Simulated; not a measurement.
## From LDA to G0W0: CdF2 (fluorite (111) film, 3 layers)

Wanted: the gap of CdF2 (fluorite (111) film, 3 layers) with a many-body correction, and the time that it takes.

Method: LDA, then G0W0 on it, plane waves, PAW.

**1. Set-up**

The cell holds 9 atoms: 6 F and 3 Cd. Its edges and angles: a = 3.810 Å, b = 3.810 Å, c = 42.800 Å, α = 90.0°, β = 90.0°, γ = 120.0°. It derives from CdF2. Vacuum lies along c.

The start is a generated structure, not a measured one. The default PAW set here is soft_2. Its files were made with PBE. The Coulomb interaction is cut off across the vacuum.

**2. Relaxing the structure**

The structure is relaxed first.

This step: DFT, LDA, plane waves, PAW.

Contents of input.yaml:

```yaml
crystal:
  lattice:
    - [3.809891337, 0.0, 0.0]
    - [-1.9049456685, 3.2994626835, 0.0]
    - [0.0, 0.0, 42.8]
  atoms:
    - { symbol: F, position: [0.6666666667, 0.3333333333, 0.5545110382] }
    - { symbol: Cd, position: [0.0, 0.0, 0.5726813843] }
    - { symbol: F, position: [0.3333333333, 0.6666666667, 0.5908517305] }
    - { symbol: F, position: [0.3333333333, 0.6666666667, 0.4818296539] }
    - { symbol: Cd, position: [0.6666666667, 0.3333333333, 0.5] }
    - { symbol: F, position: [0.0, 0.0, 0.5181703461] }
    - { symbol: F, position: [0.0, 0.0, 0.4091482695] }
    - { symbol: Cd, position: [0.3333333333, 0.6666666667, 0.4273186157] }
    - { symbol: F, position: [0.6666666667, 0.3333333333, 0.4454889618] }
  periodic: [true, true, false]
kpoints:
  mp_grid: { grid: [6, 6, 1] }
hamiltonian:
  xc: lda
scf:
  occupations: { method: fermi_dirac, width: 0.02 }
relax:
  f_tol: 0.02
  max_steps: 100
```

Launch:

```sh
$ dft run input.yaml --threads 8 --pin off --max-ram 17510MiB --backend cpu --events-out ev --progress --plain --runs-dir out
```

Numbers of over 12 decimals in the logs are rounded to 6 here.

The log of the run:

```text
Engine: dft, aarch64-unknown-linux-gnu
Pseudopotentials: kind: paw
Pseudopotential: F, paw, valence charge 7, recommended cutoff 420 eV (normal), F.paw
Pseudopotential: Cd, paw, valence charge 20, recommended cutoff 420 eV (normal), Cd.paw
Functional definition: SPW92
  exchange = slater_x
  correlation = pw_c
Crystal: 9 atoms, lattice volume = 538.021 Å³
Basis set: ecut = 420 eV, 10523 PW (Γ)
Bands: 62, of which v1, the nominal top of the filled ones, is band 51 counted from 1 (50 counted from 0)
Symmetry: 12 space group operations
Space group: P-3m1 (ITA 164), of the structure as read, at distance tolerance 8.1e-5 Å
k-points: 7 of 36
Non-local potential: F, projectors of the file, l = 0: 2, l = 1: 2, l = 2: 1
Non-local potential: Cd, projectors of the file, l = 0: 3, l = 1: 2, l = 2: 2, l = 3: 1
PAW form: soft (Blöchl's): semilocal exchange-correlation on the pseudo side does not see the compensation charge
PAW frozen core: F, regenerated for the run's functional, and the local potential with it (the file was generated under x = pbe(κ = 0.804, μ = 0.219515), c = pbe(β = 0.066725))
PAW frozen core: Cd, regenerated for the run's functional, and the local potential with it (the file was generated under x = pbe(κ = 0.804, μ = 0.219515), c = pbe(β = 0.066725))
PAW one-centre angular grid: F, 110 points (default); XC on 64 Gauss nodes
PAW one-centre angular grid: Cd, 590 points (default); XC on 64 Gauss nodes
Initial density: superposition of atomic densities (neutral atoms: chi_scale 0, normalization atom), corrected by the library's trained network
Initial wavefunctions: pseudopotential atomic-orbital guess
Functional: x = slater, c = lda
SCF iter   1: F=—  HF=-29118.152408 eV  |F-HF|=—  |Δ(HF+E_count)|=         —  Δρ=1.06e-2  dr2=4.35e-1  ethr=1.77e-3  ⟨swp⟩=12.1  Hψ=2533  notcnv=0  defer=2
preconditioner: auto → Resta (q_TF=auto, 2.068 Å⁻¹)  ε∞=2.0  [insulator: Δε(μ)=2.794 eV  Ē_g=14.246 eV  σ=0.020 eV  W_gap=1.00  n_scr=94 (ndim 8)  ℏωp=14.1 eV  f_vac=0.767  D(μ)=0.00/eV (n_scr^D=0)  ε∞_Penn≈2.0  vacuum switching on, ρ_ref=1.5e-2 e/Å³]
SCF iter   2: F=—  HF=-29118.036740 eV  |F-HF|=—  |Δ(HF+E_count)|=   1.16e-1  Δρ=4.38e-3  dr2=4.44e-2  ethr=4.26e-4  ⟨swp⟩=3.3  Hψ=912  notcnv=0  defer=25
SCF iter   3: F=—  HF=-29118.022431 eV  |F-HF|=—  |Δ(HF+E_count)|=   1.43e-2  Δρ=1.05e-3  dr2=4.12e-3  ethr=4.35e-5  ⟨swp⟩=3.0  Hψ=939  notcnv=0  defer=25
SCF iter   4: F=—  HF=-29118.021755 eV  |F-HF|=—  |Δ(HF+E_count)|=   6.76e-4  Δρ=3.95e-4  dr2=4.28e-4  ethr=4.04e-6  ⟨swp⟩=3.1  Hψ=878  notcnv=0  defer=25
SCF iter   5: F=—  HF=-29118.021742 eV  |F-HF|=—  |Δ(HF+E_count)|=   1.32e-5  Δρ=2.06e-4  dr2=1.39e-4  ethr=4.19e-7  ⟨swp⟩=2.9  Hψ=821  notcnv=0  defer=25
SCF iter   6: F=-29118.021717 eV  HF=-29118.021716 eV  |F-HF|=5.80e-7  |Δ(HF+E_count)|=   2.58e-5  Δρ=2.28e-5  dr2=1.77e-6  ethr=9.80e-9  ⟨swp⟩=5.0  Hψ=2310  notcnv=0
SCF 1 converged in 6 iterations: F = -29118.021717 eV  dr2 = 1.77e-6
  greatest PAW one-centre occupation: 1.000 electrons in one spin orbital (limit 2), on the Cd atom at site 7 (counted from 0), in its partial waves of l = 0
relax step   1: F+E_penalty+E_count = -29118.02171705 eV  Δ(F+E_penalty+E_count) = +0.000e0 eV  max|allowed force component| = 2.281e-1 eV/Å  Δτ_max = 0.0000 Å  (6 SCF iters, dr2 threshold 1.00e-5 eV, accepted)
[...]
relax step   2: F+E_penalty+E_count = -29118.08405833 eV  Δ(F+E_penalty+E_count) = -6.234e-2 eV  max|allowed force component| = 1.213e-1 eV/Å  Δτ_max = 0.1590 Å  (7 SCF iters, dr2 threshold 3.25e-6 eV, accepted)
[...]
relax step   3: F+E_penalty+E_count = -29118.08941605 eV  Δ(F+E_penalty+E_count) = -5.358e-3 eV  max|allowed force component| = 3.466e-2 eV/Å  Δτ_max = 0.0230 Å  (6 SCF iters, dr2 threshold 9.19e-7 eV, accepted)
[...]
relax step   4: F+E_penalty+E_count = -29118.08973144 eV  Δ(F+E_penalty+E_count) = -3.154e-4 eV  max|allowed force component| = 1.759e-2 eV/Å  Δτ_max = 0.0061 Å  (5 SCF iters, accepted)
SCF converged after 5 iterations
Free energy (F): -29118.089731 eV
Harris-Foulkes:  -29118.089732 eV  (|F-HF|=5.94e-8)
Internal energy: -29118.089731 eV  (E = F + TS)
E sigma→0 (E₀):  -29118.089731 eV
Fermi energy:    -6.763945 eV
--- Per-component energies (eV) ---
  E_band       = -2940.503827
  E_kinetic    = 2743.031435
  E_local      = -596989.663423  (includes V_loc(G=0)·N_el)
  E_nonlocal   = 587.622745
  E_hartree    = 297010.754919
  E_xc         = -988.541758
  E_vxc        = -1262.183152  (∫ρ·V_xc dr)
  E_paw        = -12976.096593  (= ΣΔE_a)
  E_vpaw       = -2040.852402  (= ΣTr[D̂ρ^β])
  E_aug_tail   = 0.012183  (compensation charges beyond the density's cutoff)
  E_ewald      = 281491.811545
  E_core_change = 2.979217  (= ΣΔE_core)
  E_smearing   = -0.000000  (= −TS)
  E_closure    = -0.000000  (closes the sum)
  Σ components = -29118.089731   (vs F -29118.089731, Δ=0.00e0)
--- Forces (eV/Å), atoms counted from 1 ---
  atom   1  F      0.00000000     0.00000000     0.00632139
  atom   2  Cd     0.00000000    -0.00000000    -0.01759463
  atom   3  F     -0.00000000    -0.00000000     0.00982855
  atom   4  F      0.00000000     0.00000000    -0.00287217
  atom   5  Cd    -0.00000000    -0.00000000     0.00000000
  atom   6  F      0.00000000    -0.00000000     0.00287217
  atom   7  F      0.00000000     0.00000000    -0.00982855
  atom   8  Cd     0.00000000     0.00000000     0.01759463
  atom   9  F     -0.00000000    -0.00000000    -0.00632139
  max |Σ_I F_I| component: 5.78e-18 eV/Å
--- Relaxed structure (4 steps of the walk, 4 accepted, 0 SCFs on fresh bases) ---
  F+E_penalty+E_count = -29118.08973144 eV   max|allowed force component| = 1.759e-2 eV/Å
  cell:  # Å, volume = 538.0214 Å³
    - [3.809891, 0.0, 0.0]
    - [-1.904946, 3.299463, 0.0]
    - [0.0, 0.0, 42.8]
  atoms:
    - { symbol: F, position: [0.666667, 0.333333, 0.552879] }
    - { symbol: Cd, position: [-2.3045554524492606e-18, 0, 0.569910] }
    - { symbol: F, position: [0.333333, 0.666667, 0.586735] }
    - { symbol: F, position: [0.333333, 0.666667, 0.482948] }
    - { symbol: Cd, position: [0.666667, 0.333333, 0.500000] }
    - { symbol: F, position: [-9.300259685909745e-19, 0, 0.517052] }
    - { symbol: F, position: [3.422873252467023e-18, 0, 0.413265] }
    - { symbol: Cd, position: [0.333333, 0.666667, 0.430090] }
    - { symbol: F, position: [0.666667, 0.333333, 0.447121] }
```

Run time: 6 s. Hardware: 8 threads of Arm Neoverse V1, shared host; peak memory 1.2 GiB; 44 s of CPU time.

The steps of the relaxation:

| step | energy less that of the first step (eV) | largest force component (eV/Å) |
| --- | --- | --- |
| 1 | 0.0000 | 0.2281 |
| 2 | -0.0623 | 0.1212 |
| 3 | -0.0677 | 0.0347 |
| 4 | -0.0680 | 0.0176 |

Forces are held to the 12 operations that the run works with; a distortion that breaks them can't arise in this run.

The atoms that moved most (Å):

| atom | dx | dy | dz | length |
| --- | --- | --- | --- | --- |
| F7 | 0.000 | 0.000 | 0.176 | 0.176 |
| F3 | 0.000 | 0.000 | -0.176 | 0.176 |
| Cd8 | 0.000 | 0.000 | 0.119 | 0.119 |
| Cd2 | 0.000 | 0.000 | -0.119 | 0.119 |
| F9 | 0.000 | 0.000 | 0.070 | 0.070 |
| F1 | 0.000 | 0.000 | -0.070 | 0.070 |
| F4 | 0.000 | 0.000 | 0.048 | 0.048 |
| F6 | 0.000 | 0.000 | -0.048 | 0.048 |

**3. Bands along the symmetry lines**

Levels along a band path and on the mesh show where this functional puts the band edges.

The cell differs from the one that the last finished run ended in (c 42.800 → 38.000 Å).

Contents of input.yaml:

```yaml
crystal:
  lattice:
    - [3.809891337, 0.0, 0.0]
    - [-1.9049456685, 3.2994626835, 0.0]
    - [0.0, 0.0, 38.0]
  atoms:
    - { symbol: F, position: [0.6666666667, 0.3333333333, 0.5595581677] }
    - { symbol: Cd, position: [0.0, 0.0, 0.5787404475] }
    - { symbol: F, position: [0.3333333333, 0.6666666667, 0.5976911257] }
    - { symbol: F, position: [0.3333333333, 0.6666666667, 0.4807942624] }
    - { symbol: Cd, position: [0.6666666667, 0.3333333333, 0.5] }
    - { symbol: F, position: [0.0, 0.0, 0.5192057376] }
    - { symbol: F, position: [0.0, 0.0, 0.4023088743] }
    - { symbol: Cd, position: [0.3333333333, 0.6666666667, 0.4212595525] }
    - { symbol: F, position: [0.6666666667, 0.3333333333, 0.4404418323] }
  periodic: [true, true, false]
kpoints:
  mp_grid: { grid: [6, 6, 1] }
  band_path:
    path:
      - [0, 0, 0]
      - [0.5, 0, 0]
      - [0.3333333333333, 0.3333333333333, 0]
      - [0, 0, 0]
    npoints: 10
hamiltonian:
  xc: lda
scf:
  occupations: { method: fermi_dirac, width: 0.02 }
  n_extra_bands: 7
output:
  eigenvalues: true
  forces: true
  stress: true
  write_density: true
  write_potential: true
  elf: true
  volumetric_format: npy
```

The log of the run:

```text
[...]
Crystal: 9 atoms, lattice volume = 477.683 Å³
Basis set: ecut = 420 eV, 9343 PW (Γ)
Bands: 58, of which v1, the nominal top of the filled ones, is band 51 counted from 1 (50 counted from 0)
Symmetry: 12 space group operations
[...]
k-points: 7 of 36
[...]
SCF iter   1: F=—  HF=-29118.216558 eV  |F-HF|=—  |Δ(HF+E_count)|=         —  Δρ=1.10e-2  dr2=4.16e-1  ethr=1.77e-3  ⟨swp⟩=12.9  Hψ=2355  notcnv=0  defer=1
[...]
SCF iter   8: F=-29118.089818 eV  HF=-29118.089818 eV  |F-HF|=8.84e-9  |Δ(HF+E_count)|=   5.36e-8  Δρ=3.45e-6  dr2=4.66e-8  ethr=9.80e-11  ⟨swp⟩=22.9  Hψ=4366  notcnv=0
SCF 1 converged in 8 iterations: F = -29118.089818 eV  dr2 = 4.66e-8
[...]
NSCF: frozen V_eff on 31 k-points
WARN: The output density's exchange-correlation potential varies sharply where the density is thin. Do not read a vacuum level from v_tot or v_xc, or from such a field of the output density. On a cell that repeats whose density bears no net charge and no dipole along the vacuum's axis use v_es (v_loc + v_h of the components); under efield.dipole_correction with no amplitude use v_es + v_field, which holds any externa [...]
SCF converged after 8 iterations
Free energy (F): -29118.089818 eV
[...]
Internal energy: -29118.089818 eV  (E = F + TS)
E sigma→0 (E₀):  -29118.089818 eV
Fermi energy:    -6.764098 eV
[...]
--- Forces (eV/Å), atoms counted from 1 ---
  atom   1  F      0.00000000     0.00000000     0.00623363
  atom   2  Cd     0.00000000    -0.00000000    -0.01747687
  atom   3  F      0.00000000    -0.00000000     0.01006634
  atom   4  F      0.00000000     0.00000000    -0.00268679
  atom   5  Cd     0.00000000    -0.00000000     0.00000000
  atom   6  F     -0.00000000    -0.00000000     0.00268679
  atom   7  F     -0.00000000     0.00000000    -0.01006634
  atom   8  Cd     0.00000000     0.00000000     0.01747687
  atom   9  F      0.00000000    -0.00000000    -0.00623363
  max |Σ_I F_I| component: 3.47e-18 eV/Å
--- 2D stress c σ (N/m, compression-positive) ---
       -6.873420      -0.000000       0.000000
        0.000000      -6.873420       0.000000
        0.000000       0.000000       0.000000
  P = ½ c Tr σ = -6.8734 N/m
--- Band table (eV; the first three rows and the last of 7) ---
  k-point 0: bands = [... 47 lower, -8.6597, -8.6597, -8.6419, -8.6419, -5.2258, -4.4143, -2.7075, -0.4624 (-0.4637°), ... 3 higher]
  k-point 1: bands = [... 47 lower, -8.7307, -8.6694, -8.5930, -8.5758, -4.4120, -3.8168, -2.3334, -0.1171 (-0.1181°), ... 3 higher]
  k-point 2: bands = [... 47 lower, -8.6297, -8.6132, -8.4711, -8.4413, -2.7764, -2.4885, -1.4059, 0.7769 (0.7767°), ... 3 higher]
  k-point 6: bands = [... 47 lower, -8.7468, -8.5786, -8.5786, -8.3985, -1.3163, -1.3163, -0.5326, 1.7067, ... 3 higher]
  ° read free of the cell's end (the report's vacuum.weakly_bound_levels)
```

It took 6 s on 8 threads; peak memory 1.4 GiB; 45 s of CPU time.

Reading the cycles: dr2 is the Hartree energy of the density residual (eV), the measure of convergence; HF is the Harris–Foulkes estimate of the energy, which meets the free energy F at convergence.

Numbers from this step:

| Property | Result |
| --- | --- |
| filled bands | 51 |
| gap | 3.123 eV |
| valence top at | k = (0.233, 0.233, 0.000) |
| conduction bottom at | Γ |
| least direct gap | 3.416 eV |
| cell height | 38 Å |
| thickness between outer atoms | 7.425 Å |
| ionisation potential (top face) | 8.348 eV |
| electron affinity (top face) | 5.225 eV |

Over mesh and path the gap is 3.123 eV, from k = (0.233, 0.233, 0.000) to k = Γ. The least direct gap found is 3.416 eV, at k = Γ. On the 6×6×1 mesh alone the same run gives 3.129 eV, so that mesh misses an edge of LDA: 3.129 − 3.123 = +0.006 eV. The program's warnings for this run: xc potential rough in thin density.

Electronic bands along the path, in eV, zero at the top of the highest nominally filled band:

| point | band 48 | band 49 | band 50 | band 51 | band 52 | band 53 | band 54 | band 55 |
| --- | --- | --- | --- | --- | --- | --- | --- | --- |
| Γ | -0.31 | -0.31 | -0.29 | -0.29 | 3.12 | 3.93 | 5.64 | 7.89 |
| halfway | -0.33 | -0.31 | -0.18 | -0.16 | 4.72 | 5.16 | 6.44 | 8.64 |
| M | -0.23 | -0.19 | -0.06 | -0.03 | 6.73 | 6.74 | 7.53 | 9.03 |
| halfway | -0.30 | -0.24 | -0.17 | -0.01 | 6.86 | 6.86 | 7.66 | 9.33 |
| K | -0.40 | -0.23 | -0.23 | -0.05 | 7.03 | 7.03 | 7.82 | 10.06 |
| halfway | -0.40 | -0.39 | -0.20 | -0.09 | 5.12 | 5.49 | 6.68 | 8.90 |
| Γ | -0.31 | -0.31 | -0.29 | -0.29 | 3.12 | 3.93 | 5.64 | 7.89 |

Electrostatic potential energy in the ca plane at fractional y = 0.000, with atoms of Cd and F within 0.2 Å of it. With pseudopotentials it is smooth inside the atoms' cores, unlike the true potential.

Values in eV, 6 rows by 16 columns, each cell a mean:
```
  0   0   0   0   0   0   0 -24 -11  -1  -1 -11 -25 -14 -32 -14
  0   0   0   0   0   0   0  -2  -4  -2  -2  -4  -2  -4 -13  -4
  0   0   0   0   0   0  -1  -3  -8  -3  -3  -8  -3  -1  -2  -1
  0   0   0   0   0   0   0  -3  -7  -3  -3  -7  -3  -2  -3  -1
  0   0   0   0   0   0   0  -5  -4  -1  -1  -4  -6  -7 -20  -7
  0   0   0   0   0   0   0 -30 -15  -1  -1 -14 -31 -15 -34 -15
```
Columns run along c (16.0 Å, from fractional 0.20 to 0.62 of the cell; values clipped at the 3rd and 97th percentile), rows up along a (3.8 Å). Atoms in or near the plane, at fractional coordinates: Cd at (0.58, 0.00), F at (0.52, 0.00), F at (0.40, 0.00).

ELF in the ca plane at fractional y = 0.000, with atoms of Cd and F within 0.2 Å of it. It is the smooth field of the valence electrons, not physical close to the nuclei.

Ten even steps from '0' (0.00) to '9' (0.85), each cell a mean:
```
00000000000000000269979830000027978723688531
00000000000000000147887410000003798511455310
00000000000000000012331000000000132100111100
00000000000000000000000000000000000001000111
00000000000000000000001101101101100022100232
00000000000000000000001101000101100012100122
00000000000000000001110000000000010000000010
00000000000000000125664100000001466201233210
00000000000000000258999620000016999612576421
00000000000000000369868840000038968823699631
```
Columns run along c (16.0 Å, from fractional 0.20 to 0.62 of the cell), rows up along a (3.8 Å). Atoms in or near the plane, at fractional coordinates: Cd at (0.58, 0.00), F at (0.52, 0.00), F at (0.40, 0.00).

(Part 1 of 2 ends here.)

[Paths, hosts, dates, memory and timing lines, banners, echoed tables and standing remarks are left out of the program output.]

[Logs are printed without paths, hosts, clocks, repeated set-up lines and the standing remarks that a program may print on its own settings, such as how far it seeks lower states.]

[Runs of the session that timed out or met a known fault of the program may be left out.]

[Cells called generated may have been cut or substituted from an entry of the Crystallography Open Database or the Materials Project.]

[Hosts, paths, dates, database ids (printed as entryN), source tags and the programs' standing remarks are cut or masked in the printed files.]
